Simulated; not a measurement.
# B on Nb(110): change of the work function, part 5 of 5

Aim: the work function of Nb(110) at several coverages of B (longbridge site), and the dipole that each adsorbate carries.

Plane-wave DFT, PBE, built-in PAW (the session's first sound run).

So far, work function, upper face (eV): step 2 (the clean slab) 4.49; step 4 (the covered slab, k-mesh 6×6×1, coverage 0.5 ML) 4.95; step 5 (adsorbate added, k-mesh 11×11×1, coverage 1 ML) 5.08; step 7 (the slab at 0.25 ML, atoms frozen) 4.96; step 8 (the substrate of the 0.25 ML cell alone) 4.51.

### 11. The same run with other settings: hamiltonian.hubbard

This step: plane-wave DFT, PBE, built-in PAW, but for the change named below.

System of this step: Nb4B (B/Nb(110)). The cell holds 5 atoms: 4 Nb and 1 B. Cell: a = 2.858 Å, b = 2.858 Å, c = 26.784 Å, α = 90.0°, β = 90.0°, γ = 70.5°. Vacuum lies along c.

A run with a changed input: it repeats the earlier run at 1 ML with hamiltonian.hubbard to sites: [species: Nb, l: d, u_eff: 1.0], double_counting: fll.

input.yaml

```yaml
crystal:
  lattice:
    - [2.3334523779, -1.65, 0.0]
    - [2.3334523779, 1.65, 0.0]
    - [0.0, 0.0, 26.784477189]
  atoms:
    - { symbol: Nb, position: [0.0, 0.0, 0.3360155189] }
    - { symbol: Nb, position: [0.5, 0.5, 0.4231350979] }
    - { symbol: Nb, position: [0.0, 0.0, 0.5113508672] }
    - { symbol: Nb, position: [0.5, 0.5, 0.594860157] }
    - { symbol: B, position: [0.0, 0.0, 0.6639844811] }
kpoints:
  mp_grid: { grid: [11, 11, 1] }
hamiltonian:
  xc: pbe
  hubbard: { sites: [{ species: Nb, l: d, u_eff: 1.0 }], double_counting: fll }
scf:
  occupations: { method: fermi_dirac, width: 0.1 }
  convergence: { dr2_threshold: 1.0e-08 }
efield:
  axis: 3
  dipole_correction: true
  ramp_position: 0.97
  ramp_width: 0.06
relax:
  f_tol: 0.02
  max_steps: 60
  constraints: [{ sites: [0, 1] }]
output:
  bader: true
  write_potential: true
  write_density: true
  volumetric_format: npy
```

Launch:

```bash
$ dft run input.yaml --threads 4 --pin off --max-ram 6144MiB --backend cpu --events-out ev --progress --plain --runs-dir out
```

Numbers of over 12 decimals in the logs are rounded to 6 here.

Output:

```text
Nb: projections on atomic orbitals take those of the free atom [Ar 3d10] 4s2 4p6 4d4 5s1, of charge +0.00 (hamiltonian.pseudopotentials.projection_atoms); the dataset's partial waves leave at most 4.9e-6 of an orbital's norm unspanned inside its sphere
B: projections on atomic orbitals take those of the free atom [He] 2s2 2p1, of charge +0.00 (hamiltonian.pseudopotentials.projection_atoms); the dataset's partial waves leave at most 3.0e-9 of an orbital's norm unspanned inside its sphere
[...]
Crystal: 5 atoms, lattice volume = 206.251 Å³
Basis set: ecut = 420 eV, 4043 PW (Γ), exchange–correlation on 40×40×360 points (8 copies of the dense FFT grid, shifted against one another)
Bands: 33, of which v1, the nominal top of the filled ones, is band 28 counted from 1 (27 counted from 0)
Symmetry: 4 space group operations
[...]
k-points: 36 of 121
[...]
SCF iter   1: F=—  HF=-18359.816383 eV  |F-HF|=—  |Δ(HF+E_count)|=         —  Δρ=5.51e-2  dr2=5.44e1  ethr=3.10e-3  p=0.000 e·Å  D=1.10e-9 V/Å  ΔV_dip=-0.00 eV  dr2_dipole=9.41e0  V_vac-E_F(+/−)=6.84/6.84 eV  ⟨swp⟩=8.1  Hψ=5970  notcnv=0
[...]
SCF iter  12: F=-18356.416854 eV  HF=-18356.416854 eV  |F-HF|=3.11e-9  |Δ(HF+E_count)|=   3.93e-8  Δρ=9.45e-7  dr2=4.35e-9  ethr=1.82e-11  p=-0.037 e·Å  D=-3.21e-2 V/Å  ΔV_dip=0.86 eV  dr2_dipole=5.40e-10  V_vac-E_F(+/−)=5.36/4.50 eV  ⟨swp⟩=9.8  Hψ=8499  notcnv=0
SCF 1 converged in 12 iterations: F = -18356.416854 eV  dr2 = 4.35e-9
[...]
relax step   1: F+E_penalty+E_count = -18356.41685382 eV  Δ(F+E_penalty+E_count) = +0.000e0 eV  max|allowed force component| = 2.507e0 eV/Å  Δτ_max = 0.0000 Å  (12 SCF iters, accepted)
[...]
SCF iter   1: F=—  HF=-18357.418453 eV  |F-HF|=—  |Δ(HF+E_count)|=         —  Δρ=1.71e-2  dr2=6.21e0  ethr=3.10e-3  p=-0.037 e·Å  D=-3.21e-2 V/Å  ΔV_dip=0.86 eV  dr2_dipole=1.47e0  V_vac-E_F(+/−)=5.38/4.52 eV  ⟨swp⟩=6.2  Hψ=3734  notcnv=0
[...]
SCF iter  10: F=-18357.128447 eV  HF=-18357.128447 eV  |F-HF|=2.27e-9  |Δ(HF+E_count)|=   4.93e-8  Δρ=1.14e-6  dr2=7.26e-9  ethr=1.82e-11  p=-0.020 e·Å  D=-1.72e-2 V/Å  ΔV_dip=0.46 eV  dr2_dipole=1.65e-9  V_vac-E_F(+/−)=4.97/4.51 eV  ⟨swp⟩=8.7  Hψ=9595  notcnv=0
SCF 2 converged in 10 iterations: F = -18357.128447 eV  dr2 = 7.26e-9
relax step   2: F+E_penalty+E_count = -18357.12844665 eV  Δ(F+E_penalty+E_count) = -7.116e-1 eV  max|allowed force component| = 1.173e0 eV/Å  Δτ_max = 0.1950 Å  (10 SCF iters, accepted)
SCF iter   1: F=—  HF=-18357.308352 eV  |F-HF|=—  |Δ(HF+E_count)|=         —  Δρ=1.14e-2  dr2=3.64e0  ethr=3.10e-3  p=-0.020 e·Å  D=-1.72e-2 V/Å  ΔV_dip=0.46 eV  dr2_dipole=1.19e0  V_vac-E_F(+/−)=5.02/4.56 eV  ⟨swp⟩=4.4  Hψ=3072  notcnv=0
[...]
SCF iter  10: F=-18357.164765 eV  HF=-18357.164765 eV  |F-HF|=2.99e-9  |Δ(HF+E_count)|=   6.00e-9  Δρ=6.92e-7  dr2=2.33e-9  ethr=1.82e-11  p=-0.030 e·Å  D=-2.61e-2 V/Å  ΔV_dip=0.70 eV  dr2_dipole=2.24e-13  V_vac-E_F(+/−)=5.20/4.50 eV  ⟨swp⟩=9.8  Hψ=8370  notcnv=0
SCF 3 converged in 10 iterations: F = -18357.164765 eV  dr2 = 2.33e-9
relax step   3: F+E_penalty+E_count = -18357.16476483 eV  Δ(F+E_penalty+E_count) = -3.632e-2 eV  max|allowed force component| = 1.182e0 eV/Å  Δτ_max = 0.1944 Å  (10 SCF iters, accepted)
[...]
relax step   4: F+E_penalty+E_count = -18357.22204542 eV  Δ(F+E_penalty+E_count) = -5.728e-2 eV  max|allowed force component| = 1.453e-1 eV/Å  Δτ_max = 0.1000 Å  (10 SCF iters, accepted)
SCF iter   1: F=—  HF=-18357.223959 eV  |F-HF|=—  |Δ(HF+E_count)|=         —  Δρ=1.01e-3  dr2=1.31e-2  ethr=4.76e-4  p=-0.024 e·Å  D=-2.10e-2 V/Å  ΔV_dip=0.56 eV  dr2_dipole=1.36e-3  V_vac-E_F(+/−)=5.07/4.51 eV  ⟨swp⟩=1.8  Hψ=1812  notcnv=0
[...]
SCF iter   8: F=-18357.223007 eV  HF=-18357.223007 eV  |F-HF|=5.23e-9  |Δ(HF+E_count)|=   6.82e-9  Δρ=6.29e-7  dr2=6.24e-9  ethr=1.82e-11  p=-0.024 e·Å  D=-2.12e-2 V/Å  ΔV_dip=0.57 eV  dr2_dipole=1.40e-9  V_vac-E_F(+/−)=5.08/4.51 eV  ⟨swp⟩=9.7  Hψ=8362  notcnv=0
SCF 5 converged in 8 iterations: F = -18357.223007 eV  dr2 = 6.24e-9
relax step   5: F+E_penalty+E_count = -18357.22300695 eV  Δ(F+E_penalty+E_count) = -9.615e-4 eV  max|allowed force component| = 3.723e-3 eV/Å  Δτ_max = 0.0103 Å  (8 SCF iters, accepted)
[...]
SCF converged after 8 iterations
Free energy (F): -18357.223007 eV
[...]
Internal energy: -18357.051996 eV  (E = F + TS)
E sigma→0 (E₀):  -18357.137501 eV
Entropy (-TS):   -0.171011 eV (-34.202 meV/atom)
Fermi energy:    3.684676 eV
Dipole field:    D = -0.021246 V/Å  (p = -0.024216 e·Å, saw-weighted, corrected)
Work function:   Φ+ = 5.0833 eV   Φ− = 4.5142 eV
[...]
--- Forces (eV/Å), atoms counted from 1 ---
  atom   1  Nb    -0.00000000     0.00000000     0.25930993
  atom   2  Nb     0.00000000     0.00000000    -0.26253973
  atom   3  Nb    -0.00000000     0.00000000     0.00372292
  atom   4  Nb    -0.00000000     0.00000000     0.00099240
  atom   5  B      0.00000000     0.00000000    -0.00147680
  max |Σ_I F_I| component: 8.72e-6 eV/Å
--- Band table (eV; the first three rows and the last of 36) ---
  k-point 0: bands = [... 24 lower, 3.2475, 3.5807, 3.5847, 3.6876, 3.9071, 4.7185, 4.9835, 5.1253, ... 1 higher]
  k-point 1: bands = [... 24 lower, 3.0446, 3.2805, 3.6079, 3.6506, 4.0653, 4.5665, 4.9495, 5.0720, ... 1 higher]
  k-point 2: bands = [... 24 lower, 2.9522, 3.0616, 3.2427, 3.4413, 3.8057, 4.6358, 5.1987, 5.5301, ... 1 higher]
  k-point 35: bands = [... 24 lower, 2.5721, 3.2119, 3.8619, 4.1816, 5.4167, 5.8312, 6.2335, 6.5107, ... 1 higher]
Occupation matrices written to <dir>
--- Relaxed structure (5 steps of the walk, 5 accepted, 0 SCFs on fresh bases) ---
  F+E_penalty+E_count = -18357.22300695 eV   max|allowed force component| = 3.723e-3 eV/Å
  atoms:
    - { symbol: Nb, position: [0.0, 0.0, 0.3360155189] }
    - { symbol: Nb, position: [0.500000, 0.500000, 0.423135] }
    - { symbol: Nb, position: [3.3955588926498723e-19, 3.3955588926498665e-19, 0.510285] }
    - { symbol: Nb, position: [0.500000, 0.500000, 0.600753] }
    - { symbol: B, position: [4.349701373947602e-18, 4.349701373947594e-18, 0.650332] }
--- Bader charges: 5 sites ---
  site symbol  charge [e]  shift [e]
     0     Nb     -0.0743     0.0000
     1     Nb      0.0637     0.0000
     2     Nb      0.0147     0.0000
     3     Nb      0.5551     0.0021
     4      B     -0.5592     0.0021
  estimated error of the sums over rays = 7.6e-4 e
```

It took 81 s on 4 threads of AMD EPYC 7R43, shared host; peak memory 0.7 GiB; 5.2 min of CPU time.

Relaxation path:

| step | energy less that of the first step (eV) | largest force component (eV/Å) |
| --- | --- | --- |
| 1 | 0.0000 | 2.5068 |
| 2 | -0.7116 | 1.1728 |
| 3 | -0.7479 | 1.1822 |
| 4 | -0.8052 | 0.1453 |
| 5 | -0.8062 | 0.0037 |

The run keeps the 4 symmetry operations that it works with, so distortions that break them were not tested.

The atoms that moved most (Å):

```
atom     dx     dy      dz  length
  B5  0.000  0.000  -0.366   0.366
 Nb4  0.000  0.000   0.158   0.158
 Nb3  0.000  0.000  -0.029   0.029
```

Final coordinates:

```cif
data_structure
_symmetry_space_group_name_H-M 'P 1'
_symmetry_Int_Tables_number 1
_cell_length_a 2.8579
_cell_length_b 2.8579
_cell_length_c 26.7845
_cell_angle_alpha 90.000
_cell_angle_beta 90.000
_cell_angle_gamma 70.529
_cell_volume 206.25
loop_
_atom_site_label
_atom_site_type_symbol
_atom_site_fract_x
_atom_site_fract_y
_atom_site_fract_z
_atom_site_occupancy
Nb1 Nb 0.00000 0.00000 0.33602 1
Nb2 Nb 0.50000 0.50000 0.42314 1
Nb3 Nb 0.00000 0.00000 0.51029 1
Nb4 Nb 0.50000 0.50000 0.60075 1
B5 B 0.00000 0.00000 0.65033 1
```

Numbers from this step:

- energy at zero smearing: -18357.1375 eV
- work function, upper face: 5.083 eV
- work function, lower face: 4.514 eV
- dipole along the normal: -0.02422 e·Å
- step between the vacuum levels: 0.5691 eV

```
                      quantity  this run  earlier run  difference
work function, upper face (eV)     5.083        5.084     -4.0e-4
work function, lower face (eV)     4.514        4.565      -0.051
 dipole along the normal (e·Å)  -0.02422     -0.02207     -0.0021
```

What moves beyond 0.01 in its unit (for the dipole 0.5 % and 5e-5 e·Å): dipole along the normal (-0.00215 e·Å) and work function, lower face (-0.0509 eV).

### 12. Varying the input

This step: plane-wave DFT, PBE, built-in PAW.

System of this step: Nb(110). The cell holds 4 atoms: 4 Nb. Cell: a = 2.858 Å, b = 2.858 Å, c = 25.000 Å, α = 90.0°, β = 90.0°, γ = 70.5°. Vacuum lies along c.

An input spoilt on purpose, to show how the run answers: it repeats the earlier run at 0 ML with efield.amplitude to 0 and efield.dipole_correction from true to false, and scf.max_iter set to 60.

input.yaml

```yaml
crystal:
  lattice:
    - [2.3334523779, -1.65, 0.0]
    - [2.3334523779, 1.65, 0.0]
    - [0.0, 0.0, 25.0003571337]
  atoms:
    - { symbol: Nb, position: [0.0, 0.0, 0.3599948573] }
    - { symbol: Nb, position: [0.5, 0.5, 0.4533316191] }
    - { symbol: Nb, position: [0.0, 0.0, 0.5466683809] }
    - { symbol: Nb, position: [0.5, 0.5, 0.6400051427] }
kpoints:
  mp_grid: { grid: [11, 11, 1] }
hamiltonian:
  xc: pbe
scf:
  occupations: { method: fermi_dirac, width: 0.1 }
  convergence: { dr2_threshold: 1.0e-08 }
  max_iter: 60
efield:
  axis: 3
  dipole_correction: false
  ramp_position: 0.97
  ramp_width: 0.06
  amplitude: 0
relax:
  f_tol: 0.02
  max_steps: 60
  constraints: [{ sites: [0, 1] }]
output:
  write_potential: true
  write_density: true
  volumetric_format: npy
```

Output:

```text
Error: invalid value for `efield.amplitude`: is zero with dipole_correction: false — the section would apply nothing; set a non-zero amplitude, enable dipole_correction, or remove the block
```

It took 0.05 s on 4 threads; peak memory 0.044 GiB.

The program refused the input before any cycle.

The program's message: “Error: invalid value for `efield.amplitude`: is zero with dipole_correction: false — the section would apply nothing; set a non-zero amplitude, enable dipole_correction, or remove the block”

The fault put into the input: a field block that applies nothing.

### 13. Summary of results

- work function of the clean face: 4.49 eV
- work function at 0.25 ML: 4.96 eV
- work function at 0.5 ML: 4.95 eV
- work function at 1 ML: 5.08 eV
- dipole per adsorbate at 0.25 ML, positive end outwards: -0.39 D
- step of the potential from the moved charge at 0.25 ML, upper less lower side, atoms held: 0.446 eV

B raises the work function of Nb(110) at the lowest coverage, by 0.48 eV: the adsorbate layer has its negative end outwards. The dipole per adsorbate falls from 0.39 to 0.12 D as the layer fills. Neighbouring dipoles depolarise each other, and heights and bonding change with coverage too. The slab has 4 layers, at the tabulated experimental lattice constant, one starting site was run, and quantum-size effects of a slab this thin can reach one or two tenths of an eV.

[Logs are printed without paths, hosts, clocks, repeated set-up lines and the standing remarks that a program may print on its own settings, such as how far it seeks lower states.]

[Hosts, paths, dates, database ids (printed as entryN), source tags and the programs' standing remarks are cut or masked in the printed files.]

[Maps of the electrostatic potential energy from the program leave out the sawtooth potential of an applied field or a dipole correction, so their vacuum need not be flat; planar profiles and work functions include it.]
